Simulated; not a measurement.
# N on Mo(110): change of the work function, part 3 of 5

Wanted: Δφ(θ) for N/Mo(110), starting from the longbridge site.

Plane-wave DFT, PBE, built-in PAW (the session's first sound run).

So far, work function, upper face (eV): step 2 (the clean slab) 4.60; step 3 (17 atoms, coverage 0.25 ML, cell 2x2) 4.95.

**4. Adsorbate added, k-mesh 6×6×1, coverage 0.5 ML**

System of this step: Mo8N (N/Mo(110)). The cell holds 18 atoms: 16 Mo and 2 N. Cell: a = 5.456 Å, b = 5.456 Å, c = 26.230 Å, α = 90.0°, β = 90.0°, γ = 70.5°. Vacuum lies along c.

Another coverage, to see how the dipoles act on each other as their distance changes.

Input file input.yaml:

```yaml
crystal:
  lattice:
    - [4.4547727214, -3.15, 0.0]
    - [4.4547727214, 3.15, 0.0]
    - [0.0, 0.0, 26.2299792417]
  atoms:
    - { symbol: Mo, position: [0.0, 0.0, 0.3431188381] }
    - { symbol: Mo, position: [0.25, 0.25, 0.4280364181] }
    - { symbol: Mo, position: [0.0, 0.0, 0.5138016312] }
    - { symbol: Mo, position: [0.25, 0.25, 0.5956221963] }
    - { symbol: Mo, position: [0.0, 0.5, 0.3431188381] }
    - { symbol: Mo, position: [0.25, 0.75, 0.4280364181] }
    - { symbol: Mo, position: [0.0, 0.5, 0.5138016312] }
    - { symbol: Mo, position: [0.25, 0.75, 0.5956221963] }
    - { symbol: Mo, position: [0.5, 0.0, 0.3431188381] }
    - { symbol: Mo, position: [0.75, 0.25, 0.4280364181] }
    - { symbol: Mo, position: [0.5, 0.0, 0.5138016312] }
    - { symbol: Mo, position: [0.75, 0.25, 0.5956221963] }
    - { symbol: Mo, position: [0.5, 0.5, 0.3431188381] }
    - { symbol: Mo, position: [0.75, 0.75, 0.4280364181] }
    - { symbol: Mo, position: [0.5, 0.5, 0.5138016312] }
    - { symbol: Mo, position: [0.75, 0.75, 0.5956221963] }
    - { symbol: "N", position: [0.0, 0.0, 0.6568811619] }
    - { symbol: "N", position: [0.5, 0.5, 0.6568811619] }
kpoints:
  mp_grid: { grid: [6, 6, 1] }
hamiltonian:
  xc: pbe
scf:
  occupations: { method: fermi_dirac, width: 0.1 }
  convergence: { dr2_threshold: 1.0e-08 }
efield:
  axis: 3
  dipole_correction: true
  ramp_position: 0.97
  ramp_width: 0.06
relax:
  f_tol: 0.02
  max_steps: 60
  constraints: [{ sites: [0, 1, 4, 5, 8, 9, 12, 13] }]
output:
  bader: true
  dos: { projected: true, e_range: [-8, 4] }
  write_potential: true
  write_density: true
  volumetric_format: npy
```

Command:

```bash
> dft run input.yaml --threads 4 --pin off --max-ram 6144MiB --backend cpu --events-out ev --progress --plain --runs-dir out
```

Numbers of over 12 decimals in the logs are rounded to 6 here.

The log of the run:

```text
[...]
Crystal: 18 atoms, lattice volume = 736.146 Å³
Basis set: ecut = 420 eV, 14399 PW (Γ), exchange–correlation on 80×80×360 points (8 copies of the dense FFT grid, shifted against one another)
Bands: 141, of which v1, the nominal top of the filled ones, is band 117 counted from 1 (116 counted from 0)
Symmetry: 8 space group operations
[...]
k-points: 13 of 36
[...]
SCF iter   1: F=—  HF=-80054.155740 eV  |F-HF|=—  |Δ(HF+E_count)|=         —  Δρ=8.26e-3  dr2=4.34e0  ethr=1.77e-3  p=-0.212 e·Å  D=-5.22e-2 V/Å  ΔV_dip=1.37 eV  dr2_dipole=2.27e0  V_vac-E_F(+/−)=6.28/4.91 eV  ⟨swp⟩=9.2  Hψ=9225  notcnv=0
[...]
SCF iter  11: F=-80054.025774 eV  HF=-80054.025774 eV  |F-HF|=4.77e-8  |Δ(HF+E_count)|=   4.30e-8  Δρ=8.49e-7  dr2=8.51e-9  ethr=4.27e-12  p=-0.358 e·Å  D=-8.81e-2 V/Å  ΔV_dip=2.31 eV  dr2_dipole=1.67e-9  V_vac-E_F(+/−)=6.94/4.63 eV  ⟨swp⟩=10.8  Hψ=15425  notcnv=0
SCF 1 converged in 11 iterations: F = -80054.025774 eV  dr2 = 8.51e-9
[...]
relax step   1: F+E_penalty+E_count = -80054.02577374 eV  Δ(F+E_penalty+E_count) = +0.000e0 eV  max|allowed force component| = 4.844e0 eV/Å  Δτ_max = 0.0000 Å  (11 SCF iters, accepted)
[...]
SCF iter  11: F=-80056.620608 eV  HF=-80056.620608 eV  |F-HF|=1.27e-8  |Δ(HF+E_count)|=   2.89e-8  Δρ=4.19e-7  dr2=2.03e-9  ethr=4.27e-12  p=-0.248 e·Å  D=-6.10e-2 V/Å  ΔV_dip=1.60 eV  dr2_dipole=2.65e-11  V_vac-E_F(+/−)=6.20/4.60 eV  ⟨swp⟩=10.8  Hψ=13033  notcnv=0
SCF 2 converged in 11 iterations: F = -80056.620608 eV  dr2 = 2.03e-9
relax step   2: F+E_penalty+E_count = -80056.62060763 eV  Δ(F+E_penalty+E_count) = -2.595e0 eV  max|allowed force component| = 2.671e0 eV/Å  Δτ_max = 0.1947 Å  (11 SCF iters, accepted)
[...]
SCF iter  10: F=-80057.151127 eV  HF=-80057.151127 eV  |F-HF|=1.98e-8  |Δ(HF+E_count)|=   4.62e-8  Δρ=5.36e-7  dr2=2.66e-9  ethr=4.27e-12  p=-0.144 e·Å  D=-3.54e-2 V/Å  ΔV_dip=0.93 eV  dr2_dipole=1.08e-11  V_vac-E_F(+/−)=5.53/4.61 eV  ⟨swp⟩=10.8  Hψ=13458  notcnv=0
SCF 3 converged in 10 iterations: F = -80057.151127 eV  dr2 = 2.66e-9
[...]
relax step   3: F+E_penalty+E_count = -80057.15112694 eV  Δ(F+E_penalty+E_count) = -5.305e-1 eV  max|allowed force component| = 9.519e-1 eV/Å  Δτ_max = 0.1947 Å  (10 SCF iters, accepted)
[...]
relax step   4: F+E_penalty+E_count = -80057.20056229 eV  Δ(F+E_penalty+E_count) = -4.944e-2 eV  max|allowed force component| = 2.940e-1 eV/Å  Δτ_max = 0.1012 Å  (9 SCF iters, accepted)
[...]
relax step   5: F+E_penalty+E_count = -80057.21926062 eV  Δ(F+E_penalty+E_count) = -1.870e-2 eV  max|allowed force component| = 5.091e-2 eV/Å  Δτ_max = 0.0445 Å  (9 SCF iters, accepted)
SCF iter   1: F=—  HF=-80057.219270 eV  |F-HF|=—  |Δ(HF+E_count)|=         —  Δρ=2.76e-4  dr2=8.77e-4  ethr=2.56e-6  p=-0.161 e·Å  D=-3.97e-2 V/Å  ΔV_dip=1.04 eV  dr2_dipole=4.21e-5  V_vac-E_F(+/−)=5.65/4.61 eV  ⟨swp⟩=2.0  Hψ=2955  notcnv=0
[...]
SCF iter   7: F=-80057.219504 eV  HF=-80057.219504 eV  |F-HF|=1.18e-8  |Δ(HF+E_count)|=   2.03e-8  Δρ=3.72e-7  dr2=9.05e-10  ethr=4.27e-12  p=-0.161 e·Å  D=-3.95e-2 V/Å  ΔV_dip=1.04 eV  dr2_dipole=2.28e-11  V_vac-E_F(+/−)=5.65/4.61 eV  ⟨swp⟩=10.2  Hψ=12985  notcnv=0
SCF 6 converged in 7 iterations: F = -80057.219504 eV  dr2 = 9.05e-10
relax step   6: F+E_penalty+E_count = -80057.21950447 eV  Δ(F+E_penalty+E_count) = -2.438e-4 eV  max|allowed force component| = 1.757e-2 eV/Å  Δτ_max = 0.0042 Å  (7 SCF iters, accepted)
[...]
WARN: The output density's exchange-correlation potential varies sharply where the density is thin. Do not read a vacuum level from v_tot or v_xc, or from such a field of the output density. On a cell that repeats whose density bears no net charge and no dipole along the vacuum's axis use v_es (v_loc + v_h of the components); under efield.dipole_correction with no amplitude use v_es + v_field, which holds any externa [...]
SCF converged after 7 iterations
Free energy (F): -80057.219504 eV
[...]
Internal energy: -80056.851978 eV  (E = F + TS)
E sigma→0 (E₀):  -80057.035741 eV
Entropy (-TS):   -0.367526 eV (-20.418 meV/atom)
Fermi energy:    4.077351 eV
Dipole field:    D = -0.039494 V/Å  (p = -0.160670 e·Å, saw-weighted, corrected)
Work function:   Φ+ = 5.6487 eV   Φ− = 4.6128 eV
[...]
--- Forces (eV/Å), atoms counted from 1 ---
  atom   1  Mo     0.00000000     0.00000000     0.41604936
  atom   2  Mo    -0.00000000     0.00000000    -0.80625044
  atom   3  Mo    -0.00000000     0.00000000    -0.01453932
  atom   4  Mo     0.00000000     0.00000000     0.01757312
  atom   5  Mo     0.00000000     0.00000000     0.75041194
  atom   6  Mo    -0.00000000     0.00000000    -0.36080095
  atom   7  Mo    -0.00000000     0.00000000    -0.01215611
  atom   8  Mo     0.00000000     0.00000000     0.01141856
  atom   9  Mo     0.00000000     0.00000000     0.75041194
  atom  10  Mo    -0.00000000    -0.00000000    -0.36080095
  atom  11  Mo    -0.00000000     0.00000000    -0.01215611
  atom  12  Mo     0.00000000     0.00000000     0.01141856
  atom  13  Mo     0.00000000     0.00000000     0.41604936
  atom  14  Mo    -0.00000000    -0.00000000    -0.80625044
  atom  15  Mo    -0.00000000     0.00000000    -0.01453932
  atom  16  Mo     0.00000000     0.00000000     0.01757312
  atom  17  N     -0.00000000    -0.00000000    -0.00169306
  atom  18  N     -0.00000000    -0.00000000    -0.00169306
  max |Σ_I F_I| component: 2.62e-5 eV/Å
--- Band table (eV; the first three rows and the last of 13) ---
  k-point 0: bands = [... 113 lower, 4.4900, 4.6665, 4.8344, 5.1061, 5.1099, 5.2818, 5.3604, 5.3740, ... 20 higher]
  k-point 1: bands = [... 113 lower, 4.2989, 4.3980, 4.4692, 4.8112, 4.8843, 4.9041, 5.0848, 5.0975, ... 20 higher]
  k-point 2: bands = [... 113 lower, 3.6628, 3.6785, 3.8752, 3.9001, 4.4482, 4.4765, 4.6407, 4.7939, ... 20 higher]
  k-point 12: bands = [... 113 lower, 3.3450, 3.3921, 3.4475, 3.4591, 3.5379, 3.6776, 3.7028, 3.9195, ... 20 higher]
--- Relaxed structure (6 steps of the walk, 6 accepted, 0 SCFs on fresh bases) ---
  F+E_penalty+E_count = -80057.21950447 eV   max|allowed force component| = 1.757e-2 eV/Å
  atoms:
    - { symbol: Mo, position: [0.0, 0.0, 0.343119] }
    - { symbol: Mo, position: [0.250000, 0.250000, 0.4280364181] }
[...]
- { symbol: Mo, position: [0.250000, 0.250000, 0.596930] }
    - { symbol: Mo, position: [0.0, 0.500000, 0.343119] }
    - { symbol: Mo, position: [0.25, 0.750000, 0.4280364181] }
    - { symbol: Mo, position: [0.0, 0.500000, 0.516105] }
    - { symbol: Mo, position: [0.25, 0.750000, 0.600520] }
    - { symbol: Mo, position: [0.500000, 0.0, 0.343119] }
    - { symbol: Mo, position: [0.750000, 0.25, 0.4280364181] }
    - { symbol: Mo, position: [0.500000, 0.0, 0.516105] }
    - { symbol: Mo, position: [0.750000, 0.25, 0.600520] }
    - { symbol: Mo, position: [0.500000, 0.500000, 0.343119] }
    - { symbol: Mo, position: [0.750000, 0.750000, 0.4280364181] }
    - { symbol: Mo, position: [0.500000, 0.500000, 0.511371] }
    - { symbol: Mo, position: [0.750000, 0.750000, 0.596930] }
    - { symbol: N, position: [-7.355122980815493e-18, -7.355122980815493e-18, 0.641879] }
    - { symbol: N, position: [0.500000, 0.500000, 0.641879] }
--- Bader charges: 18 sites ---
  site symbol  charge [e]  shift [e]
     0     Mo     -0.0683     0.0000
     1     Mo      0.0592     0.0000
     2     Mo     -0.0333     0.0000
     3     Mo      0.2646     0.0002
     4     Mo     -0.0552     0.0000
     5     Mo      0.0557     0.0000
     6     Mo      0.0912     0.0000
     7     Mo      0.8613     0.0035
     8     Mo     -0.0552     0.0000
     9     Mo      0.0557     0.0000
    10     Mo      0.0912     0.0000
    11     Mo      0.8613     0.0035
    12     Mo     -0.0683     0.0000
    13     Mo      0.0592     0.0000
    14     Mo     -0.0333     0.0000
    15     Mo      0.2646     0.0002
    16      N     -1.1752     0.0033
    17      N     -1.1752     0.0033
  estimated error of the sums over rays = 7.9e-4 e
```

Run time: 5.1 min. Hardware: 4 threads of Arm Neoverse V2, shared host; peak memory 2.9 GiB; 20 min of CPU time.

The steps of the relaxation:

| step | energy less that of the first step (eV) | largest force component (eV/Å) |
| --- | --- | --- |
| 1 | 0.0000 | 4.8435 |
| 2 | -2.5948 | 2.6707 |
| 3 | -3.1254 | 0.9519 |
| 4 | -3.1748 | 0.2940 |
| 5 | -3.1935 | 0.0509 |
| 6 | -3.1937 | 0.0176 |

Forces are held to the 8 operations that the run works with; a distortion that breaks them can't arise in this run.

The atoms that moved most (Å):

| atom | dx | dy | dz | length |
| --- | --- | --- | --- | --- |
| N18 | 0.000 | 0.000 | -0.393 | 0.393 |
| N17 | 0.000 | 0.000 | -0.393 | 0.393 |
| Mo8 | 0.000 | 0.000 | 0.128 | 0.128 |
| Mo12 | 0.000 | 0.000 | 0.128 | 0.128 |
| Mo15 | 0.000 | 0.000 | -0.064 | 0.064 |
| Mo3 | 0.000 | 0.000 | -0.064 | 0.064 |
| Mo7 | 0.000 | 0.000 | 0.060 | 0.060 |
| Mo11 | 0.000 | 0.000 | 0.060 | 0.060 |

The relaxed structure:

```cif
data_structure
_symmetry_space_group_name_H-M 'P 1'
_symmetry_Int_Tables_number 1
_cell_length_a 5.4560
_cell_length_b 5.4560
_cell_length_c 26.2300
_cell_angle_alpha 90.000
_cell_angle_beta 90.000
_cell_angle_gamma 70.529
_cell_volume 736.15
loop_
_atom_site_label
_atom_site_type_symbol
_atom_site_fract_x
_atom_site_fract_y
_atom_site_fract_z
_atom_site_occupancy
Mo1 Mo 0.00000 0.00000 0.34312 1
Mo2 Mo 0.25000 0.25000 0.42804 1
Mo3 Mo 0.00000 0.00000 0.51137 1
Mo4 Mo 0.25000 0.25000 0.59693 1
Mo5 Mo 0.00000 0.50000 0.34312 1
Mo6 Mo 0.25000 0.75000 0.42804 1
Mo7 Mo 0.00000 0.50000 0.51610 1
Mo8 Mo 0.25000 0.75000 0.60052 1
Mo9 Mo 0.50000 0.00000 0.34312 1
Mo10 Mo 0.75000 0.25000 0.42804 1
Mo11 Mo 0.50000 0.00000 0.51610 1
Mo12 Mo 0.75000 0.25000 0.60052 1
Mo13 Mo 0.50000 0.50000 0.34312 1
Mo14 Mo 0.75000 0.75000 0.42804 1
Mo15 Mo 0.50000 0.50000 0.51137 1
Mo16 Mo 0.75000 0.75000 0.59693 1
N17 N 0.00000 0.00000 0.64188 1
N18 N 0.50000 0.50000 0.64188 1
```

This step gave:

- energy at zero smearing: -80057.0357 eV
- work function, upper face: 5.649 eV
- work function, lower face: 4.613 eV
- dipole along the normal: -0.1607 e·Å
- step between the vacuum levels: 1.036 eV

The density of states has structure finer than the step of the table below, so its rows give means over 0.25 eV, whole bins alone (the curve runs from -8 to 1.71 eV). Peaks (eV: height): -3.520: 27.6, -2.890: 29.7, -2.800: 27.3, -2.650: 33.5, -2.500: 31.5, 1.140: 28.3, 1.500: 28.1.

Density of states against energy, zero at the Fermi level; means over each step:

| energy (eV) | density of states (states/eV a cell) |
| --- | --- |
| -6.75 | 0 |
| -6.50 | 0.584 |
| -6.25 | 0.988 |
| -6.00 | 1.23 |
| -5.75 | 3.17 |
| -5.50 | 6.39 |
| -5.25 | 7.72 |
| -5.00 | 10.6 |
| -4.75 | 18.1 |
| -4.50 | 19.4 |
| -4.25 | 20.0 |
| -4.00 | 20.5 |
| -3.75 | 19.7 |
| -3.50 | 18.7 |
| -3.25 | 19.3 |
| -3.00 | 23.7 |
| -2.75 | 23.7 |
| -2.50 | 20.8 |
| -2.25 | 18.3 |
| -2.00 | 20.7 |
| -1.75 | 21.8 |
| -1.50 | 22.1 |
| -1.25 | 19.7 |
| -1.00 | 16.9 |
| -0.75 | 13.9 |
| -0.50 | 16.4 |
| -0.25 | 12.5 |
| 0.00 | 10.9 |
| 0.25 | 14.1 |
| 0.50 | 16.6 |
| 0.75 | 17.5 |
| 1.00 | 20.8 |
| 1.25 | 23.9 |
| 1.50 | 25.1 |

Projected DOS per atom over height of the atomic layer and energy from the Fermi level. Layers: Mo4 Mo4 Mo4 Mo4 N2 from below.

Ten even steps from '_' (0.00 states/eV) to '@' (1.75 states/eV), each cell a mean:
```
%%@@##%%..
##%%##**__
%%++====__
**--::--__
++----++::
##----==::
@@====**::
@@**##**::
##**%%++--
%%%%##++::
##@@@@==::
++****++::
**%%**==--
==@@##==**
::******@@
__..::==**
____..----
__________
__________
__________
__________
__________
```
Columns: height of the atomic layer (Å) from 9 to 16.8 (not evenly spaced); rows upwards: energy from the Fermi level (eV) from -7.96 to 1.65.

The relaxation took 6 steps and lowered the energy by 3.2 eV; the largest force on the free atoms ends at 0.018 eV/Å.

The covered face has 5.65 eV, +1.05 eV against the clean one; the bare back face has moved by -0.08 eV, a measure of how thin the slab is.

**5. Adsorbate added, k-mesh 12×12×1, coverage 1 ML**

System of this step: Mo4N (N/Mo(110)). The cell holds 5 atoms: 4 Mo and 1 N. Its edges and angles: a = 2.728 Å, b = 2.728 Å, c = 26.230 Å, α = 90.0°, β = 90.0°, γ = 70.5°. Vacuum lies along c.

Another coverage, to see how the dipoles act on each other as their distance changes.

input.yaml, the sections that differ from step 4:

```yaml
crystal:
  lattice:
    - [2.2273863607, -1.575, 0.0]
    - [2.2273863607, 1.575, 0.0]
    - [0.0, 0.0, 26.2299792417]
  atoms:
    - { symbol: Mo, position: [0.0, 0.0, 0.3431188381] }
    - { symbol: Mo, position: [0.5, 0.5, 0.4280364181] }
    - { symbol: Mo, position: [0.0, 0.0, 0.5138016312] }
    - { symbol: Mo, position: [0.5, 0.5, 0.5956221963] }
    - { symbol: "N", position: [0.0, 0.0, 0.6568811619] }
kpoints:
  mp_grid: { grid: [12, 12, 1] }
relax:
  f_tol: 0.02
  max_steps: 60
  constraints: [{ sites: [0, 1] }]
output:
  bader: true
  write_potential: true
  write_density: true
  volumetric_format: npy
# hamiltonian, scf, efield: as in step 4
```

The log of the run:

```text
[...]
Crystal: 5 atoms, lattice volume = 184.037 Å³
Basis set: ecut = 420 eV, 3657 PW (Γ), exchange–correlation on 40×40×360 points (8 copies of the dense FFT grid, shifted against one another)
Bands: 37, of which v1, the nominal top of the filled ones, is band 31 counted from 1 (30 counted from 0)
Symmetry: 4 space group operations
[...]
- { symbol: Mo, position: [0.500000, 0.500000, 0.602580] }
    - { symbol: N, position: [-1.427917467465985e-17, -1.427917467465985e-17, 0.642319] }
--- Bader charges: 5 sites ---
  site symbol  charge [e]  shift [e]
     0     Mo     -0.0696     0.0000
     1     Mo      0.0881     0.0000
     2     Mo      0.0041     0.0000
     3     Mo      0.9967     0.0042
     4      N     -1.0193     0.0042
  estimated error of the sums over rays = 6.9e-4 e
[key lines of the parts left out:]
SCF converged after 6 iterations
Free energy (F): -20205.843200 eV
Fermi energy:    4.197671 eV
Dipole field:    D = -0.060677 V/Å  (p = -0.061711 e·Å, saw-weighted, corrected)
Work function:   Φ+ = 6.1643 eV   Φ− = 4.5727 eV
```

Wall time 51 s (4 threads); peak memory 0.69 GiB.

Relaxation path:

| step | energy less that of the first step (eV) | largest force component (eV/Å) |
| --- | --- | --- |
| 1 | 0.0000 | 4.9631 |
| 2 | -1.2686 | 2.3879 |
| 3 | -1.5075 | 1.0038 |
| 4 | -1.5392 | 0.4249 |
| 5 | -1.5442 | 0.0388 |
| 6 | -1.5442 | 0.0147 |

The run keeps the 4 symmetry operations that it works with, so distortions that break them were not tested.

The atoms that moved most (Å):

| atom | dx | dy | dz | length |
| --- | --- | --- | --- | --- |
| N5 | 0.000 | 0.000 | -0.382 | 0.382 |
| Mo4 | 0.000 | 0.000 | 0.182 | 0.182 |
| Mo3 | 0.000 | 0.000 | -0.019 | 0.019 |

Final coordinates:

```xyz
5
Lattice="2.2274 -1.5750 0.0000 2.2274 1.5750 0.0000 0.0000 0.0000 26.2300" Properties=species:S:1:pos:R:3
Mo    0.0000    0.0000    9.0000
Mo    2.2274    0.0000   11.2274
Mo    0.0000    0.0000   13.4584
Mo    2.2274    0.0000   15.8056
N     0.0000    0.0000   16.8480
```

The relaxation took 6 steps and lowered the energy by 1.5 eV; the largest force on the free atoms ends at 0.015 eV/Å.

The covered face has 6.16 eV, +1.57 eV against the clean one; the bare back face has moved by -0.12 eV, a measure of how thin the slab is.

**6. Work function against coverage**

This step: plane-wave DFT, PBE, built-in PAW; work function against coverage.

The runs are now put side by side.

This step gave:

* work function of the clean face: 4.598 eV
* largest change of the work function: 1.566 eV

Table of work function of the covered face by coverage:

| coverage (adsorbates/nm²) | work function of the covered face (eV) |
| --- | --- |
| 0.00 | 4.60 |
| 3.56 | 4.95 |
| 7.13 | 5.65 |
| 14.25 | 6.16 |

The dipole per adsorbate comes from the change of the cell's dipole. Coverage, by row:

| coverage (1/nm²) | coverage (ML) | work function (eV) | change (eV) | dipole per adsorbate, positive end outwards (debye) | mean height of the added atoms over the highest substrate atom (Å) |
| --- | --- | --- | --- | --- | --- |
| 3.563 | 0.25 | 4.948 | 0.3498 | -0.317 | 1.083 |
| 7.126 | 0.5 | 5.649 | 1.051 | -0.422 | 1.085 |
| 14.25 | 1 | 6.164 | 1.566 | -0.315 | 1.042 |

[end of part 3 of 5]

[Logs are printed without paths, hosts, clocks, repeated set-up lines and the standing remarks that a program may print on its own settings, such as how far it seeks lower states.]

[Hosts, paths, dates, database ids (printed as entryN), source tags and the programs' standing remarks are cut or masked in the printed files.]

[Maps of the electrostatic potential energy from the program leave out the sawtooth potential of an applied field or a dipole correction, so their vacuum need not be flat; planar profiles and work functions include it.]

[The density of states shown here was stored with 400 of the rows of the run's finer table, so its peaks can read low, often by over a quarter, or be missed, and its means over a window can be off by a tenth or more.]
